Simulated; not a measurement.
# NaCdCl3 (model cell, started as cubic perovskite with Cd in the octahedra): phonon inputs changed, part 2 of 2

Aim: a phonon run on NaCdCl3 (model cell, started as cubic perovskite with Cd in the octahedra) at the usual settings, then tests of other inputs against it.

DFT r2SCAN, scalar-relativistic, plane waves, PAW; PAW set soft_1.

So far, highest frequency on the path or at a solved wavevector (cm⁻¹): step 3 (phonons on a q mesh) 318.

The structure was built from a prototype and need not be the compound's stable phase.

## (4) Test: a path without a q mesh

The change under test: a path without a q mesh. Against the base run the input also has no typed dielectric and Born tensors and a cap on SCF iterations.

This step: DFT r2SCAN, scalar-relativistic, plane waves, PAW.

File input.yaml:

```yaml
crystal:
  lattice:
    - [5.169590516, 0.0, 0.0]
    - [0.0, 5.169590516, 0.0]
    - [0.0, 0.0, 5.169590516]
  atoms:
    - { symbol: Na, position: [0.0, 0.0, 0.0] }
    - { symbol: Cd, position: [0.5, 0.5, 0.5] }
    - { symbol: Cl, position: [0.5, 0.5, 0.0] }
    - { symbol: Cl, position: [0.5, 0.0, 0.5] }
    - { symbol: Cl, position: [0.0, 0.5, 0.5] }
kpoints:
  mp_grid: { grid: [6, 6, 6] }
hamiltonian:
  xc: r2scan
  pseudopotentials: { kind: paw, paw: { folder: soft_1 } }
scf:
  occupations: { method: fixed }
  max_iter: 70
output:
  eigenvalues: true
phonons:
  method: dfpt
  qpath: { path: [[0, 0, 0], [0.5, 0, 0]], npoints: 10 }
```

On the command line:

```
> dft run input.yaml --threads 4 --pin off --max-ram 16384MiB --backend cpu --events-out ev --progress --plain --runs-dir out
```

Numbers of over 12 decimals in the logs are rounded to 6 here.

The program printed:

```text
Error: invalid value for `phonons.qpath`: set with method: dfpt but no qmesh — the dispersion is interpolated from the force constants that qmesh's solves give; without qmesh the run has at most the zone centre's force constants, and it interpolates nothing from them; set qmesh ([4, 4, 4], say), the mesh of wave vectors that is solved, alongside qpath
```

Elapsed: 0.02 s, on 4 threads of Arm Neoverse V2, shared host; peak memory 0.031 GiB.

The input was rejected at the start.

The program's message: “Error: invalid value for `phonons.qpath`: set with method: dfpt but no qmesh — the dispersion is interpolated from the force constants that qmesh's solves give; without qmesh the run has at most the z …”

The fault put into the input: a path without a q mesh.

## (5) Test: cold smearing 0.2 eV

The change under test: cold smearing 0.2 eV. Smearing changes how the states near the Fermi level or the gap screen a displacement. Against the base run the input also has no typed dielectric and Born tensors.

This step: DFT r2SCAN, scalar-relativistic, plane waves, PAW; PAW set soft_1.

input.yaml, the sections that differ from step 4:

```yaml
scf:
  occupations: { method: cold, width: 0.2 }
phonons:
  method: dfpt
  qmesh: [2, 2, 2]
  temperatures: { t_max: 1000, t_step: 50 }
  qpath:
    path:
      - [[0.0, 0.0, 0.0], [0.0, 0.5, 0.0], [0.5, 0.5, 0.0], [0.0, 0.0, 0.0], [0.5, 0.5, 0.5], [0.0, 0.5, 0.0]]
      - [[0.5, 0.5, 0.5], [0.5, 0.5, 0.0]]
    npoints: 10
# crystal, kpoints, hamiltonian, output: as in step 4
```

The program printed:

```text
[...]
Crystal: 5 atoms, lattice volume = 138.156 Å³
Basis set: ecut = 500 eV, 3431 PW (Γ), exchange–correlation on 400×400×400 points (1000 copies of the dense FFT grid, shifted against one another)
Bands: 30, of which v1, the nominal top of the filled ones, is band 25 counted from 1 (24 counted from 0)
Symmetry: 48 space group operations
k-points: 80 of 216 (irreducible under 2 space group operations, time reversal used)
[...]
SCF iter   1: F=—  HF=-13016.865721 eV  |F-HF|=—  |Δ(HF+E_count)|=         —  Δρ=6.69e-2  dr2=5.35e0  dr2_τ=1.29e-2  ethr=3.10e-3  ⟨swp⟩=6.6  Hψ=10607  notcnv=0
[...]
SCF iter  11: F=-13014.893415 eV  HF=-13014.893415 eV  |F-HF|=5.46e-12  |Δ(HF+E_count)|=  8.91e-11  S|Δr|=    0.00e0  Δρ=2.72e-8  dr2=1.34e-12  dr2_τ=5.08e-14  ethr=1.00e-12  ⟨swp⟩=14.8  Hψ=14842  notcnv=0
SCF 1 converged in 11 iterations: F = -13014.893415 eV  dr2 = 1.34e-12
[...]
Basis set: ecut = 500 eV, 3431 PW (Γ), exchange–correlation on 160×160×160 points (64 copies of the dense FFT grid, shifted against one another)
k-points: 20 of 216
[...]
iter 1 solved again at ethr=2.84e-7 eV; its pass at ethr=3.10e-3 eV (dr2=1.42e-4 eV) is discarded
SCF iter   1: F=—  HF=-13014.893404 eV  |F-HF|=—  |Δ(HF+E_count)|=         —  Δρ=2.23e-6  dr2=5.42e-9  dr2_τ=1.44e-10  ethr=2.84e-7  ⟨swp⟩=4.1  Hψ=4520  notcnv=0
eigensolver tolerance schedule: the retry pair's looser diagonalisation over-reported the residual by 26224.68 of it (diagonalisation noise at an unbounded share of the residual, at the tolerance the schedule requests for it); recorded, not acted on — ethr = c·dr2/N_el stays at c = 1.0e-1
[...]
SCF iter   2: F=—  HF=-13014.893415 eV  |F-HF|=—  |Δ(HF+E_count)|=   1.13e-5  S|Δr|=    0.00e0  Δρ=1.74e-6  dr2=3.23e-9  dr2_τ=1.56e-10  ethr=1.08e-11  ⟨swp⟩=3.9  Hψ=1687  notcnv=0
[...]
SCF iter   6: F=-13014.893415 eV  HF=-13014.893415 eV  |F-HF|=0.00e0  |Δ(HF+E_count)|=  7.28e-12  S|Δr|=    0.00e0  Δρ=7.25e-8  dr2=5.65e-12  dr2_τ=1.61e-13  ethr=1.00e-12  ⟨swp⟩=3.7  Hψ=1850  notcnv=0
SCF 2 converged in 6 iterations: F = -13014.893415 eV  dr2 = 5.65e-12
k-points: 40 of 216 (irreducible under 8 space group operations, time reversal used)
[...]
SCF iter   6: F=-13014.893415 eV  HF=-13014.893415 eV  |F-HF|=3.27e-11  |Δ(HF+E_count)|=  2.36e-11  Δρ=1.81e-7  dr2=3.84e-11  dr2_τ=1.09e-12  ethr=1.00e-12  ⟨swp⟩=2.0  Hψ=2338  notcnv=0
SCF 3 converged in 6 iterations: F = -13014.893415 eV  dr2 = 3.84e-11
[...]
SCF converged after 11 iterations
Stability not checked: this state was not tested for a lower state beside it, because cold or Methfessel-Paxton smearing, or corrected tetrahedra, fill the levels in a way that the test cannot read (fill_not_monotonic; see scf.lower_state_search)
Free energy (F): -13014.893415 eV
[...]
Internal energy: -13014.893415 eV  (E = F + TS)
E sigma→0 (E₀):  -13014.893415 eV
Fermi energy:    3.388155 eV
Step filling:    the computed levels leave a gap of 2.5925 eV = 13.0 smearing widths at the electron count; against every level under it full and every level over it empty, smearing changes F+E_penalty+E_count by -6.48e-21 meV and its σ→0 estimate by -7.19e-19 meV
[...]
--- Band table (eV; the first three rows and the last of 80) ---
  k-point 0: bands = [... 21 lower, 0.9713, 1.1072, 1.1072, 1.1072, 4.5247, 6.4476, 10.4231, 10.4231, ... 1 higher]
  k-point 1: bands = [... 21 lower, 0.9469, 0.9469, 1.0846, 1.0846, 5.0534, 6.7244, 10.2286, 10.7348, ... 1 higher]
  k-point 2: bands = [... 21 lower, 0.8648, 0.8648, 1.0646, 1.0646, 6.2813, 7.4458, 9.5548, 11.2896, ... 1 higher]
  k-point 79: bands = [... 21 lower, 1.6157, 1.6157, 1.9321, 1.9321, 7.3886, 9.0814, 9.0814, 9.0814, ... 1 higher]
[...]
ASR residual: 6.507e-5 → 0.000e0 eV/Å²; symmetrization residual: 1.043e-5 eV/Å²
  ASR residual per site (eV/Å²): 6.51e-5 1.57e-5 1.44e-5 1.44e-5 1.44e-5
[...]
Unit cell's response to a homogeneous field, on a k mesh of 6×6×6: 1 representative field direction (Σ response iterations 8)
  ε∞ (high-frequency dielectric tensor):
        2.898475    -0.000000    -0.000000
       -0.000000     2.898475     0.000000
        0.000000     0.000000     2.898475
  ε⁰ (static dielectric tensor): not given — the deck does not say what the cell's rigid motions are, and on a molecule in a box or a wire the rigid rotations would enter the sum over the modes at Γ. For a crystal or a slab, whose only rigid motions are the translations, set phonons.rigid_motions: translations.
  Born effective charges Z* (e; rows j = field, columns β = displacement):
    site 0:
         1.27936    0.00000    0.00000
        -0.00000    1.27936    0.00000
         0.00000    0.00000    1.27936
    site 1:
         2.59169   -0.00000    0.00000
         0.00000    2.59169    0.00000
         0.00000    0.00000    2.59169
    site 2:
        -0.86178   -0.00000    0.00000
         0.00000   -0.86178    0.00000
         0.00000    0.00000   -2.14748
    site 3:
        -0.86178    0.00000    0.00000
        -0.00000   -2.14748    0.00000
         0.00000    0.00000   -0.86178
    site 4:
        -2.14748    0.00000   -0.00000
        -0.00000   -0.86178    0.00000
         0.00000    0.00000   -0.86178
  Z* charge neutrality: 6.450e-4 e pre-enforcement
  k-mesh period / interband length: 31.0 Å / 1.66 Å = 18.74 at k = (0.0000, 0.0000, 0.0000), direct gap 3.418 eV — 14 or more, which is no proof of convergence
  optical modes at Γ without the LO–TO term, one row a degenerate level:
      ω (cm⁻¹)  modes    IR ((D/Å)²/amu)
        -92.78      3             9.1452
         11.13      3             0.0000
         75.55      3             1.8883
        266.84      3             9.9333
  optical modes at Γ + LO–TO along q̂ = [1.0000, 0.0000, 0.0000]:
      ω (cm⁻¹)  modes    IR ((D/Å)²/amu)
        -92.78      2             6.0968
         11.13      3             0.0000
         12.56      1             0.5801
         75.55      2             1.2588
        110.37      1             1.5313
        266.84      2             6.6222
        305.27      1             4.8775
  optical modes at Γ + LO–TO along q̂ = [0.0000, 1.0000, 0.0000]:
      ω (cm⁻¹)  modes    IR ((D/Å)²/amu)
        -92.78      2             6.0968
         11.13      3             0.0000
         12.56      1             0.5801
         75.55      2             1.2588
        110.37      1             1.5313
        266.84      2             6.6222
        305.27      1             4.8775
  optical modes at Γ + LO–TO along q̂ = [0.0000, 0.0000, 1.0000]:
      ω (cm⁻¹)  modes    IR ((D/Å)²/amu)
        -92.78      2             6.0968
         11.13      3             0.0000
         12.56      1             0.5801
         75.55      2             1.2588
        110.37      1             1.5313
        266.84      2             6.6222
        305.27      1             4.8775
--- Phonons (arbitrary-q DFPT): 4 irreducible q on the 2×2×2 mesh ---
[...]
interpolated dispersion: 63 rows × 15 modes
[...]
```

It took 17 min on 4 threads; peak memory 14 GiB.

This step gave:

* sum-rule residual before enforcement: 6.51e-5 eV/Å²
* miss of the charge sum rule: 6.45e-4 e
* mean high-frequency dielectric constant: 2.898

Frequencies (cm⁻¹) solved at each irreducible wavevector; negative means imaginary. Frequencies by wavevector, by row:

| q in reciprocal lattice units | star | mode 1 | mode 2 | mode 3 | mode 4 | mode 13 | mode 14 | mode 15 |
| --- | --- | --- | --- | --- | --- | --- | --- | --- |
| 0 0 0 | 1 | -92.8 | -92.8 | -92.8 | 0 | 266.8 | 266.8 | 266.8 |
| 0 0 -0.5 | 3 | -84.4 | -84.4 | -23.1 | -23.1 | 266.1 | 266.1 | 277.1 |
| 0 -0.5 -0.5 | 3 | -88.7 | -84.7 | -84.7 | -71.7 | 174.8 | 265.5 | 298.7 |
| -0.5 -0.5 -0.5 | 1 | -88.9 | -88.9 | -88.9 | -86.3 | 173.9 | 173.9 | 318.1 |

Without the LO-TO term. Patterns of degenerate modes are one choice out of their space. Modes at Γ, with each element's share of the kinetic energy (negative means imaginary):

| mode | frequency (cm⁻¹) | symmetry | Na % | Cd % | Cl % |
| --- | --- | --- | --- | --- | --- |
| 1 | -92.8 | T1u | 77 | 0 | 23 |
| 2 | -92.8 | T1u | 77 | 0 | 23 |
| 3 | -92.8 | T1u | 77 | 0 | 23 |
| 4 | 0.0 | acoustic | 10 | 47 | 44 |
| 5 | 0.0 | acoustic | 10 | 46 | 44 |
| 6 | 0.0 | acoustic | 10 | 46 | 44 |
| 7 | 11.1 | T2u | 0 | 0 | 100 |
| 8 | 11.1 | T2u | 0 | 0 | 100 |
| 9 | 11.1 | T2u | 0 | 0 | 100 |
| 10 | 75.5 | T1u | 13 | 42 | 45 |
| 11 | 75.5 | T1u | 13 | 42 | 45 |
| 12 | 75.5 | T1u | 13 | 42 | 45 |
| 13 | 266.8 | T1u | 0 | 12 | 88 |
| 14 | 266.8 | T1u | 0 | 12 | 88 |
| 15 | 266.8 | T1u | 0 | 12 | 88 |

With cold smearing 0.2 eV the modes on the same q mesh, paired by rank, move by less than 0.1 cm⁻¹. The gap is many times the width, so the smearing changes the occupations by next to nothing.

## (6) Summary of results

| Quantity | Value |
| --- | --- |
| highest optical mode at the zone centre (no LO-TO term), base | 267 cm⁻¹ |
| lowest optical zone-centre mode, base | -92.8 cm⁻¹ |
| highest optical mode at the zone centre (no LO-TO term), cold smearing 0.2 eV | 267 cm⁻¹ |
| lowest optical zone-centre mode, cold smearing 0.2 eV | -92.8 cm⁻¹ |

With a path without a q mesh the run was refused at the start: a path without a q mesh. With cold smearing 0.2 eV the modes on the same q mesh, paired by rank, move by less than 0.1 cm⁻¹. The gap is many times the width, so the smearing changes the occupations by next to nothing. The base run itself has imaginary modes: it ran to its end, but the structure is not a minimum. The starting cell was built on a prototype and not taken from a measurement, so the phase need not exist. These are harmonic frequencies at zero temperature: anharmonic shifts, linewidths and thermal expansion are left out.

[Logs are printed without paths, hosts, clocks, repeated set-up lines and the standing remarks that a program may print on its own settings, such as how far it seeks lower states.]

[Hosts, paths, dates, database ids (printed as entryN), source tags and the programs' standing remarks are cut or masked in the printed files.]
